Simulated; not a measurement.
# K on Ni(100): change of the work function, part 2 of 5

How does one ordered layer of K (hollow site) change the work function of Ni(100), and what dipole does each adsorbate carry?

Plane-wave DFT, PBE, built-in PAW.

So far, work function, upper face (eV): step 2 (the clean slab) 4.88.

### Step 3. Adsorbate added

System of this step: KNi16 (K/Ni(100)). The cell holds 17 atoms: 16 Ni and 1 K. Its edges and angles: a = 4.978 Å, b = 4.978 Å, c = 26.184 Å, α = 90.0°, β = 90.0°, γ = 90.0°. Vacuum lies along c.

The clean slab as it ended is repeated in the plane and the adsorbate is set on one face; the cell's size fixes the coverage, and the k-mesh shrinks with it to keep the sampling density about even. Adsorbate and upper layers relax, since the dipole depends on the height.

Input file input.yaml:

```yaml
crystal:
  lattice:
    - [4.9780317396, 0.0, 0.0]
    - [0.0, 4.9780317396, 0.0]
    - [0.0, 0.0, 26.183726464]
  atoms:
    - { symbol: Ni, position: [0.25, 0.25, 0.3437249473], spin: 0.76 }
    - { symbol: Ni, position: [0.0, 0.0, 0.4109422704], spin: 0.69 }
    - { symbol: Ni, position: [0.25, 0.25, 0.4790054992], spin: 0.7 }
    - { symbol: Ni, position: [0.0, 0.0, 0.5436820319], spin: 0.76 }
    - { symbol: Ni, position: [0.25, 0.75, 0.3437249473], spin: 0.76 }
    - { symbol: Ni, position: [0.0, 0.5, 0.4109422704], spin: 0.69 }
    - { symbol: Ni, position: [0.25, 0.75, 0.4790054992], spin: 0.7 }
    - { symbol: Ni, position: [0.0, 0.5, 0.5436820319], spin: 0.76 }
    - { symbol: Ni, position: [0.75, 0.25, 0.3437249473], spin: 0.76 }
    - { symbol: Ni, position: [0.5, 0.0, 0.4109422704], spin: 0.69 }
    - { symbol: Ni, position: [0.75, 0.25, 0.4790054992], spin: 0.7 }
    - { symbol: Ni, position: [0.5, 0.0, 0.5436820319], spin: 0.76 }
    - { symbol: Ni, position: [0.75, 0.75, 0.3437249473], spin: 0.76 }
    - { symbol: Ni, position: [0.5, 0.5, 0.4109422704], spin: 0.69 }
    - { symbol: Ni, position: [0.75, 0.75, 0.4790054992], spin: 0.7 }
    - { symbol: Ni, position: [0.5, 0.5, 0.5436820319], spin: 0.76 }
    - { symbol: K, position: [0.25, 0.25, 0.6562750527] }
magnetization:
  spin_polarized: true
kpoints:
  mp_grid: { grid: [6, 6, 1] }
hamiltonian:
  xc: pbe
scf:
  occupations: { method: fermi_dirac, width: 0.1 }
  convergence: { dr2_threshold: 1.0e-08 }
efield:
  axis: 3
  dipole_correction: true
  ramp_position: 0.97
  ramp_width: 0.06
relax:
  f_tol: 0.02
  max_steps: 60
  constraints: [{ sites: [0, 1, 4, 5, 8, 9, 12, 13] }]
output:
  bader: true
  dos: { projected: true, e_range: [-8, 4] }
  write_potential: true
  write_density: true
  volumetric_format: npy
  elf: true
```

Command:

```
> dft run input.yaml --threads 4 --pin off --max-ram 12288MiB --backend cpu --events-out ev --progress --plain --runs-dir out
```

Numbers of over 12 decimals in the logs are rounded to 6 here.

Output:

```text
[...]
Crystal: 17 atoms, lattice volume = 648.854 Å³
Basis set: ecut = 420 eV, 12731 PW (Γ), exchange–correlation on 72×72×360 points (8 copies of the dense FFT grid, shifted against one another)
Bands: 186, of which v1, the nominal top of the filled ones, is band 149 counted from 1 (148 counted from 0)
Symmetry: 8 space group operations
k-points: 10 of 36
[...]
Starting moments: Σ|m| = 11.64 μB on 16 of 17 sites
[...]
SCF iter   1: F=—  HF=-94952.886734 eV  |F-HF|=—  |Δ(HF+E_count)|=         —  Δρ=1.97e-2 (↑1.33e-2 ↓1.97e-2)  dr2=2.34e1  dr2_m=7.76e-1  M=12.021 μB ∫|m|=12.587 μB  β_m=1.00  ethr=3.10e-3  p=-0.000 e·Å  D=-9.04e-7 V/Å  ΔV_dip=0.00 eV  dr2_dipole=1.40e0  V_vac-E_F(+/−)=7.05/7.05 eV  ⟨swp⟩=10.9  Hψ=19470  notcnv=0  defer=211
[...]
SCF iter  21: F=-94967.762171 eV  HF=-94967.762171 eV  |F-HF|=2.74e-9  |Δ(HF+E_count)|=  1.31e-10  Δρ=6.09e-7 (↑3.23e-7 ↓6.09e-7)  dr2=4.62e-9  dr2_m=1.58e-10  M=10.722 μB ∫|m|=12.271 μB  ethr=2.57e-12  p=0.394 e·Å  D=1.10e-1 V/Å  ΔV_dip=-2.88 eV  dr2_dipole=1.40e-11  V_vac-E_F(+/−)=2.02/4.90 eV  ⟨swp⟩=15.5  Hψ=29719  notcnv=0
SCF 1 converged in 21 iterations: F = -94967.762171 eV  dr2 = 4.62e-9
[...]
relax step   1: F+E_penalty+E_count = -94967.76217110 eV  Δ(F+E_penalty+E_count) = +0.000e0 eV  max|allowed force component| = 3.728e-1 eV/Å  Δτ_max = 0.0000 Å  (21 SCF iters, accepted)
[...]
SCF iter  13: F=-94967.785215 eV  HF=-94967.785215 eV  |F-HF|=6.40e-9  |Δ(HF+E_count)|=   2.24e-9  Δρ=7.88e-7 (↑4.95e-7 ↓7.88e-7)  dr2=6.80e-9  dr2_m=2.18e-10  M=10.703 μB ∫|m|=12.253 μB  ethr=2.53e-12  p=0.400 e·Å  D=1.12e-1 V/Å  ΔV_dip=-2.92 eV  dr2_dipole=3.71e-10  V_vac-E_F(+/−)=1.97/4.90 eV  ⟨swp⟩=10.9  Hψ=26639  notcnv=0
SCF 2 converged in 13 iterations: F = -94967.785215 eV  dr2 = 6.80e-9
relax step   2: F+E_penalty+E_count = -94967.78521495 eV  Δ(F+E_penalty+E_count) = -2.304e-2 eV  max|allowed force component| = 2.972e-1 eV/Å  Δτ_max = 0.0628 Å  (13 SCF iters, accepted)
SCF iter   1: F=—  HF=-94967.820902 eV  |F-HF|=—  |Δ(HF+E_count)|=         —  Δρ=1.66e-3 (↑7.44e-4 ↓1.66e-3)  dr2=7.01e-2  dr2_m=5.26e-3  M=10.629 μB ∫|m|=12.193 μB  β_m=1.00  ethr=1.59e-4  p=0.400 e·Å  D=1.12e-1 V/Å  ΔV_dip=-2.92 eV  dr2_dipole=1.69e-3  V_vac-E_F(+/−)=1.99/4.91 eV  ⟨swp⟩=6.7  Hψ=10207  notcnv=0  defer=314
[...]
SCF iter  14: F=-94967.815684 eV  HF=-94967.815684 eV  |F-HF|=9.01e-9  |Δ(HF+E_count)|=   1.54e-9  Δρ=7.51e-7 (↑3.03e-7 ↓7.51e-7)  dr2=8.87e-9  dr2_m=4.01e-10  M=10.629 μB ∫|m|=12.178 μB  ethr=1.88e-12  p=0.421 e·Å  D=1.17e-1 V/Å  ΔV_dip=-3.08 eV  dr2_dipole=1.26e-9  V_vac-E_F(+/−)=1.82/4.90 eV  ⟨swp⟩=11.7  Hψ=25522  notcnv=0
SCF 3 converged in 14 iterations: F = -94967.815684 eV  dr2 = 8.87e-9
relax step   3: F+E_penalty+E_count = -94967.81568423 eV  Δ(F+E_penalty+E_count) = -3.047e-2 eV  max|allowed force component| = 3.502e-2 eV/Å  Δτ_max = 0.1949 Å  (14 SCF iters, accepted)
SCF iter   1: F=—  HF=-94967.816206 eV  |F-HF|=—  |Δ(HF+E_count)|=         —  Δρ=1.90e-4 (↑1.29e-4 ↓1.90e-4)  dr2=1.59e-3  dr2_m=7.06e-5  M=10.637 μB ∫|m|=12.185 μB  β_m=1.00  ethr=2.16e-6  p=0.421 e·Å  D=1.17e-1 V/Å  ΔV_dip=-3.08 eV  dr2_dipole=1.47e-4  V_vac-E_F(+/−)=1.82/4.90 eV  ⟨swp⟩=3.0  Hψ=7306  notcnv=0  defer=329
[...]
SCF iter  14: F=-94967.816131 eV  HF=-94967.816131 eV  |F-HF|=1.37e-9  |Δ(HF+E_count)|=  3.20e-10  Δρ=3.50e-7 (↑1.50e-7 ↓3.50e-7)  dr2=1.40e-9  dr2_m=7.57e-11  M=10.635 μB ∫|m|=12.184 μB  ethr=1.00e-12  p=0.419 e·Å  D=1.17e-1 V/Å  ΔV_dip=-3.06 eV  dr2_dipole=4.66e-11  V_vac-E_F(+/−)=1.84/4.90 eV  ⟨swp⟩=10.2  Hψ=22983  notcnv=0
SCF 4 converged in 14 iterations: F = -94967.816131 eV  dr2 = 1.40e-9
relax step   4: F+E_penalty+E_count = -94967.81613124 eV  Δ(F+E_penalty+E_count) = -4.470e-4 eV  max|allowed force component| = 1.104e-2 eV/Å  Δτ_max = 0.0167 Å  (14 SCF iters, accepted)
NSCF: frozen V_eff on 10 k-points
[...]
SCF converged after 14 iterations
Magnetization: 10.6349 μB (153.8174 up, 143.1826 down)
Absolute magnetization: 12.1951 μB (∫|ρ↑−ρ↓|, with the PAW one-centre terms)
[...]
Per-site moments (μB) at R_I (Å): [(0.764227, 1.026719), (0.692893, 1.026719), (0.687829, 1.010914), (0.685184, 1.010243), (0.765927, 1.026719), (0.692893, 1.026719), (0.679117, 1.010243), (0.685184, 1.010243), (0.765927, 1.026719), (0.692893, 1.026719), (0.679117, 1.010243), (0.685184, 1.010243), (0.764335, 1.026719), (0.692893, 1.026719), (0.679010, 1.010844), (0.685184, 1.010243), (-0.00955854, 1.329942)]
Free energy (F): -94967.816131 eV
[...]
Internal energy: -94966.862348 eV  (E = F + TS)
E sigma→0 (E₀):  -94967.339240 eV
Entropy (-TS):   -0.953783 eV (-56.105 meV/atom)
Fermi energy:    2.951977 eV
Dipole field:    D = 0.116861 V/Å  (p = 0.419040 e·Å, saw-weighted, corrected)
Work function:   Φ+ = 1.8398 eV   Φ− = 4.8998 eV
[...]
--- Forces (eV/Å), atoms counted from 1 ---
  atom   1  Ni     0.00000000     0.00000000     0.32942825
  atom   2  Ni     0.01200318     0.01200318    -0.32528670
  atom   3  Ni    -0.00000000     0.00000000     0.00931109
  atom   4  Ni    -0.00437535    -0.00437535    -0.00032197
  atom   5  Ni     0.00000000     0.00000000     0.32543915
  atom   6  Ni     0.01200318    -0.01200318    -0.32528670
  atom   7  Ni    -0.00000000     0.00000000     0.00112823
  atom   8  Ni    -0.00437535     0.00437535    -0.00032197
  atom   9  Ni     0.00000000     0.00000000     0.32543915
  atom  10  Ni    -0.01200318     0.01200318    -0.32528670
  atom  11  Ni     0.00000000     0.00000000     0.00112823
  atom  12  Ni     0.00437535    -0.00437535    -0.00032197
  atom  13  Ni    -0.00000000     0.00000000     0.32879237
  atom  14  Ni    -0.01200318    -0.01200318    -0.32528670
  atom  15  Ni     0.00000000     0.00000000    -0.01103920
  atom  16  Ni     0.00437535     0.00437535    -0.00032197
  atom  17  K     -0.00000000     0.00000000    -0.00721460
  max |Σ_I F_I| component: 2.20e-5 eV/Å
--- Band table (eV; the first three rows and the last of 20) ---
  k-point 0 ↑: bands = [... 145 lower, 2.4004, 2.4053, 2.4053, 2.4847, 2.5145, 2.7551, 2.7754, 3.2414, ... 33 higher]
  k-point 1 ↑: bands = [... 145 lower, 2.3614, 2.3730, 2.3960, 2.4144, 2.4333, 2.6149, 2.6370, 2.7412, ... 33 higher]
  k-point 2 ↑: bands = [... 145 lower, 2.2834, 2.3381, 2.3406, 2.3410, 2.3836, 2.4296, 2.4317, 2.4540, ... 33 higher]
  k-point 9 ↓: bands = [... 145 lower, 2.7732, 2.7773, 2.7804, 3.2306, 3.2306, 3.2319, 3.2367, 3.3349, ... 33 higher]
--- Relaxed structure (4 steps of the walk, 4 accepted, 0 SCFs on fresh bases) ---
  F+E_penalty+E_count = -94967.81613124 eV   max|allowed force component| = 1.104e-2 eV/Å
  atoms:
    - { symbol: Ni, position: [0.25, 0.25, 0.343725] }
    - { symbol: Ni, position: [0.0, 0.0, 0.4109422704] }
    - { symbol: Ni, position: [0.25, 0.25, 0.479277] }
    - { symbol: Ni, position: [-0.00110385, -0.00110385, 0.544100] }
    - { symbol: Ni, position: [0.25, 0.750000, 0.343725] }
    - { symbol: Ni, position: [0.0, 0.5, 0.4109422704] }
    - { symbol: Ni, position: [0.25, 0.750000, 0.479059] }
    - { symbol: Ni, position: [-0.00110385, 0.501104, 0.544100] }
    - { symbol: Ni, position: [0.750000, 0.25, 0.343725] }
    - { symbol: Ni, position: [0.5, 0.0, 0.4109422704] }
    - { symbol: Ni, position: [0.750000, 0.25, 0.479059] }
    - { symbol: Ni, position: [0.501104, -0.00110385, 0.544100] }
    - { symbol: Ni, position: [0.750000, 0.750000, 0.343725] }
    - { symbol: Ni, position: [0.5, 0.5, 0.4109422704] }
    - { symbol: Ni, position: [0.750000, 0.750000, 0.478673] }
    - { symbol: Ni, position: [0.501104, 0.501104, 0.544100] }
    - { symbol: K, position: [0.25, 0.25, 0.647075] }
--- Bader charges: 17 sites ---
  site symbol  charge [e]  shift [e]    m [muB]
     0     Ni     -0.0154     0.0001     0.7247
     1     Ni      0.0144     0.0000     0.6536
     2     Ni      0.0117     0.0000     0.6481
     3     Ni     -0.1588     0.0000     0.6370
     4     Ni     -0.0149     0.0001     0.7264
     5     Ni      0.0144     0.0000     0.6536
     6     Ni      0.0081     0.0000     0.6394
     7     Ni     -0.1588     0.0000     0.6370
     8     Ni     -0.0149     0.0001     0.7264
     9     Ni      0.0144     0.0000     0.6536
    10     Ni      0.0081     0.0000     0.6394
    11     Ni     -0.1589     0.0000     0.6370
    12     Ni     -0.0146     0.0000     0.7246
    13     Ni      0.0144     0.0000     0.6536
    14     Ni      0.0071     0.0000     0.6396
    15     Ni     -0.1589     0.0000     0.6370
    16      K      0.6027     0.0000     0.0037
  estimated error of the sums over rays = 4.1e-4 e
```

Elapsed: 10 min, on 4 threads of Arm Neoverse V1, shared host; peak memory 3.9 GiB.

Step by step:

```tsv
step	energy less that of the first step (eV)	largest force component (eV/Å)
1	0.0000	0.3728
2	-0.0230	0.2972
3	-0.0535	0.0350
4	-0.0540	0.0110
```

The run keeps the 8 symmetry operations that it works with, so distortions that break them were not tested.

The atoms that moved most (Å):

```tsv
atom	dx	dy	dz	length
K17	0.000	0.000	-0.241	0.241
Ni16	0.005	0.005	0.011	0.013
Ni12	0.005	-0.005	0.011	0.013
Ni8	-0.005	0.005	0.011	0.013
Ni4	-0.005	-0.005	0.011	0.013
Ni15	0.000	0.000	-0.009	0.009
Ni3	0.000	0.000	0.007	0.007
```

Final coordinates:

```cif
data_structure
_symmetry_space_group_name_H-M 'P 1'
_symmetry_Int_Tables_number 1
_cell_length_a 4.9780
_cell_length_b 4.9780
_cell_length_c 26.1837
_cell_angle_alpha 90.000
_cell_angle_beta 90.000
_cell_angle_gamma 90.000
_cell_volume 648.85
loop_
_atom_site_label
_atom_site_type_symbol
_atom_site_fract_x
_atom_site_fract_y
_atom_site_fract_z
_atom_site_occupancy
Ni1 Ni 0.25000 0.25000 0.34372 1
Ni2 Ni 0.00000 0.00000 0.41094 1
Ni3 Ni 0.25000 0.25000 0.47928 1
Ni4 Ni 0.99890 0.99890 0.54410 1
Ni5 Ni 0.25000 0.75000 0.34372 1
Ni6 Ni 0.00000 0.50000 0.41094 1
Ni7 Ni 0.25000 0.75000 0.47906 1
Ni8 Ni 0.99890 0.50110 0.54410 1
Ni9 Ni 0.75000 0.25000 0.34372 1
Ni10 Ni 0.50000 0.00000 0.41094 1
Ni11 Ni 0.75000 0.25000 0.47906 1
Ni12 Ni 0.50110 0.99890 0.54410 1
Ni13 Ni 0.75000 0.75000 0.34372 1
Ni14 Ni 0.50000 0.50000 0.41094 1
Ni15 Ni 0.75000 0.75000 0.47867 1
Ni16 Ni 0.50110 0.50110 0.54410 1
K17 K 0.25000 0.25000 0.64708 1
```

Numbers from this step:

- energy at zero smearing: -94967.3392 eV
- total moment: 10.63 μB
- work function, upper face: 1.840 eV
- work function, lower face: 4.900 eV
- dipole along the normal: 0.4190 e·Å
- step between the vacuum levels: -3.060 eV

Running mean over 1.76 Å of the planar mean; the ramp of the sawtooth is left out. The electron's electrostatic potential energy less the Fermi level by z:

z (Å), electron's electrostatic potential energy less the Fermi level (eV) and a bar from the least value:
```
        4        4.9 ##############################
        5        4.9 ##############################
        6        4.9 ##############################
        7        4.4 #############################
        8       -1.7 #################
        9       -9.9 ##
       10      -10.3 #
       11      -10.3 #
       12      -10.2 #
       13      -10.8 
       14      -10.4 #
       15       -5.0 ###########
       16        0.9 ######################
       17       -1.3 ##################
       18        0.0 #####################
       19        1.4 #######################
       20        1.7 ########################
       21        1.8 ########################
       22        1.8 ########################
       23        1.8 ########################
```

The density of states has structure finer than the step of the table below, so its rows give means over 0.25 eV, whole bins alone (the curve runs from -8 to 1.98 eV). Peaks (eV: height): total -2.770: 50.4, -2.200: 63.1, -1.650: 69.1, -1.530: 60.6, -1.200: 63.7, -0.930: 78.7, -0.600: 73.1; up -2.200: 48.4, -1.710: 33.4, -1.650: 45.9, -1.350: 29.1, -1.200: 32.9, -0.840: 41.9, -0.600: 50.7; down -2.770: 34.0, -1.530: 35.2, -1.200: 30.8, -0.930: 55.3, -0.660: 35.3, -0.450: 32.4, -0.150: 35.8.

The density of states by energy, zero at the Fermi level; means over each step; values in states/eV a cell:

```tsv
energy (eV)	total	up	down
-7.75	1.09	0.550	0.541
-7.50	1.03	0.516	0.511
-7.25	1.09	0.547	0.541
-7.00	1.16	0.584	0.576
-6.75	1.69	0.831	0.856
-6.50	2.46	1.25	1.21
-6.25	2.80	1.41	1.39
-6.00	1.89	0.981	0.905
-5.75	2.65	1.40	1.25
-5.50	3.04	1.63	1.41
-5.25	3.70	1.96	1.75
-5.00	4.03	2.40	1.63
-4.75	5.82	3.22	2.61
-4.50	8.35	5.73	2.62
-4.25	13.0	8.00	4.97
-4.00	17.4	11.4	6.03
-3.75	23.7	16.5	7.15
-3.50	21.0	13.2	7.87
-3.25	29.2	13.0	16.2
-3.00	26.4	14.7	11.6
-2.75	25.1	14.7	10.4
-2.50	31.3	17.2	14.1
-2.25	44.6	31.1	13.5
-2.00	33.6	18.4	15.2
-1.75	43.3	23.9	19.4
-1.50	46.2	22.5	23.8
-1.25	46.9	27.1	19.7
-1.00	54.4	27.3	27.0
-0.75	54.9	32.2	22.7
-0.50	43.4	18.7	24.7
-0.25	29.4	4.83	24.6
0.00	29.0	3.67	25.4
0.25	25.7	2.82	22.9
0.50	10.7	2.86	7.87
0.75	7.83	3.27	4.56
1.00	7.36	4.08	3.29
1.25	7.58	3.62	3.96
1.50	7.02	3.24	3.79
1.75	6.92	2.75	4.17
```

Projected DOS per atom over height of the atomic layer and energy from the Fermi level. Layers: Ni4 Ni4 Ni4 Ni4 K from below.

Values in states/eV, 22 rows by 5 columns, each cell a mean:
```
0.21 0.27 0.23 0.21 0.35
0.27 0.30 0.31 0.27 0.44
0.33 0.29 0.33 0.33 0.70
0.97 0.98 0.98 0.96 0.74
2.23 1.60 1.52 1.91 0.39
2.88 2.42 2.39 3.01 0.25
4.08 2.77 2.51 3.65 0.24
3.21 2.47 2.59 3.28 0.25
2.60 1.91 1.90 2.86 0.19
2.31 2.52 2.45 2.29 0.04
1.48 1.72 1.64 1.34 0.00
1.19 1.97 2.04 1.31 0.01
0.90 1.80 1.85 0.99 0.02
0.55 1.10 1.26 0.65 0.03
0.30 0.54 0.62 0.35 0.03
0.18 0.31 0.32 0.20 0.01
0.12 0.25 0.26 0.14 0.01
0.11 0.17 0.16 0.11 0.01
0.14 0.18 0.17 0.14 0.01
0.05 0.12 0.13 0.05 0.00
0.03 0.10 0.11 0.03 0.00
0.02 0.10 0.11 0.03 0.00
```
Columns: height of the atomic layer (Å) from 9 to 16.9 (not evenly spaced); rows upwards: energy from the Fermi level (eV) from -7.96 to 1.95.

Projected DOS per atom, spin up over height of the atomic layer and energy from the Fermi level. Layers: Ni4 Ni4 Ni4 Ni4 K from below.

Ten even steps from '_' (0.00 states/eV) to '@' (2.30 states/eV), each cell a mean:
```
__________
__________
________..
________..
______..__
==++++++__
@@##**@@__
##++++##__
##----##__
********__
======--__
::------__
::++++::__
..----..__
__....____
__________
__________
__________
__________
__________
__________
__________
```
Columns: height of the atomic layer (Å) from 9 to 16.9 (not evenly spaced); rows upwards: energy from the Fermi level (eV) from -7.96 to 1.95.

Projected DOS per atom, spin down over height of the atomic layer and energy from the Fermi level. Layers: Ni4 Ni4 Ni4 Ni4 K from below.

Ten even steps from '_' (0.00 states/eV) to '@' (2.03 states/eV), each cell a mean:
```
__________
________..
________..
========..
@@****%%__
%%**++%%__
%%++++##__
##++**##__
==++++++__
========__
::----::__
::++++::__
..::::..__
__..::..__
__________
__________
__________
__________
__________
__________
__________
__________
```
Columns: height of the atomic layer (Å) from 9 to 16.9 (not evenly spaced); rows upwards: energy from the Fermi level (eV) from -7.96 to 1.95.

Site moment by atom:

```tsv
atom	site moment (μB)
Ni1	0.764
Ni2	0.693
Ni3	0.688
Ni4	0.685
Ni5	0.766
Ni6	0.693
Ni7	0.679
Ni8	0.685
Ni9	0.766
Ni10	0.693
Ni11	0.679
Ni12	0.685
Ni13	0.764
Ni14	0.693
Ni15	0.679
Ni16	0.685
K17	-0.010
```

Spin density in the ca plane at fractional y = 0.250, with atoms of Ni and K within 0.2 Å of it.

Values in e/Å³, 7 rows by 16 columns, each cell a mean:
```
0.0 0.1 0.0 0.0 0.0 0.1 0.0 0.0 0.0 0.0 0.0 0.0 0.0 0.0 0.0 0.0
0.0 1.1 0.1 0.0 0.2 0.9 0.0 0.0 0.0 0.0 0.0 0.0 0.0 0.0 0.0 0.0
0.0 0.2 0.0 0.0 0.1 0.2 0.0 0.0 0.0 0.0 0.0 0.0 0.0 0.0 0.0 0.0
0.0 0.0 0.0 0.0 0.0 0.0 0.0 0.0 0.0 0.0 0.0 0.0 0.0 0.0 0.0 0.0
0.0 0.5 0.1 0.0 0.1 0.4 0.0 0.0 0.0 0.0 0.0 0.0 0.0 0.0 0.0 0.0
0.0 0.8 0.1 0.0 0.2 0.7 0.0 0.0 0.0 0.0 0.0 0.0 0.0 0.0 0.0 0.0
0.0 0.0 0.0 0.0 0.0 0.0 0.0 0.0 0.0 0.0 0.0 0.0 0.0 0.0 0.0 0.0
```
Columns run along c (16.0 Å, from fractional 0.29 to 0.90 of the cell), rows up along a (5.0 Å). Atoms in or near the plane, at fractional coordinates: Ni at (0.34, 0.25), Ni at (0.48, 0.25), Ni at (0.34, 0.75), Ni at (0.48, 0.75), K at (0.65, 0.25).

Valence density in the ca plane at fractional y = 0.250, with atoms of Ni and K within 0.2 Å of it. It is the smooth field of the valence electrons, not physical close to the nuclei.

Values in e/Å³, 7 rows by 16 columns, each cell a mean:
```
 0  2  1  0  1  2  0  0  0  0  0  0  0  0  0  0
 0 22  3  0  6 19  0  0  0  0  0  0  0  0  0  0
 0  4  1  0  1  3  0  0  0  0  0  0  0  0  0  0
 0  0  0  0  0  0  0  0  0  0  0  0  0  0  0  0
 0 10  2  0  3  9  0  0  0  3  1  0  0  0  0  0
 0 16  2  0  4 14  0  0  1  3  1  0  0  0  0  0
 0  1  0  0  0  1  0  0  0  1  0  0  0  0  0  0
```
Columns run along c (16.0 Å, from fractional 0.29 to 0.90 of the cell), rows up along a (5.0 Å). Atoms in or near the plane, at fractional coordinates: Ni at (0.34, 0.25), Ni at (0.48, 0.25), Ni at (0.34, 0.75), Ni at (0.48, 0.75), K at (0.65, 0.25).

ELF in the ca plane at fractional y = 0.250, with atoms of Ni and K within 0.2 Å of it. It is the smooth field of the valence electrons, not physical close to the nuclei.

Values, 7 rows by 16 columns, each cell a mean:
```
0.16 0.23 0.24 0.25 0.23 0.23 0.26 0.28 0.17 0.04 0.03 0.11 0.20 0.10 0.03 0.01
0.14 0.47 0.25 0.24 0.29 0.43 0.24 0.27 0.22 0.09 0.09 0.20 0.20 0.09 0.03 0.01
0.15 0.27 0.23 0.25 0.23 0.25 0.26 0.27 0.19 0.04 0.03 0.13 0.20 0.10 0.03 0.01
0.20 0.22 0.27 0.25 0.27 0.23 0.27 0.28 0.14 0.43 0.19 0.05 0.20 0.12 0.03 0.01
0.14 0.35 0.24 0.24 0.25 0.32 0.25 0.25 0.37 0.83 0.58 0.04 0.18 0.14 0.04 0.01
0.13 0.42 0.24 0.24 0.27 0.39 0.25 0.25 0.41 0.79 0.62 0.05 0.18 0.14 0.04 0.01
0.19 0.22 0.26 0.25 0.25 0.23 0.27 0.28 0.17 0.60 0.28 0.04 0.19 0.12 0.03 0.01
```
Columns run along c (16.0 Å, from fractional 0.29 to 0.90 of the cell), rows up along a (5.0 Å). Atoms in or near the plane, at fractional coordinates: Ni at (0.34, 0.25), Ni at (0.48, 0.25), Ni at (0.34, 0.75), Ni at (0.48, 0.75), K at (0.65, 0.25).

The relaxation took 4 steps and lowered the energy by 0.054 eV; the largest force on the free atoms ends at 0.011 eV/Å.

By hand: a sheet of dipoles makes a step −p/(ε₀A) in the electron's potential. With e/ε₀ = 180.95 V·Å, p = 0.4190 e·Å and A = 24.78 Å², that is −180.95 × (0.4190) / 24.78 = -3.060 eV, and the two vacuum levels of the run differ by -3.060 eV.

The covered face has 1.84 eV, -3.04 eV against the clean one; the bare back face has moved by +0.02 eV, a measure of how thin the slab is.

(Continued in part 3 of 5.)

[Logs are printed without paths, hosts, clocks, repeated set-up lines and the standing remarks that a program may print on its own settings, such as how far it seeks lower states.]

[Hosts, paths, dates, database ids (printed as entryN), source tags and the programs' standing remarks are cut or masked in the printed files.]

[Maps of the electrostatic potential energy from the program leave out the sawtooth potential of an applied field or a dipole correction, so their vacuum need not be flat; planar profiles and work functions include it.]
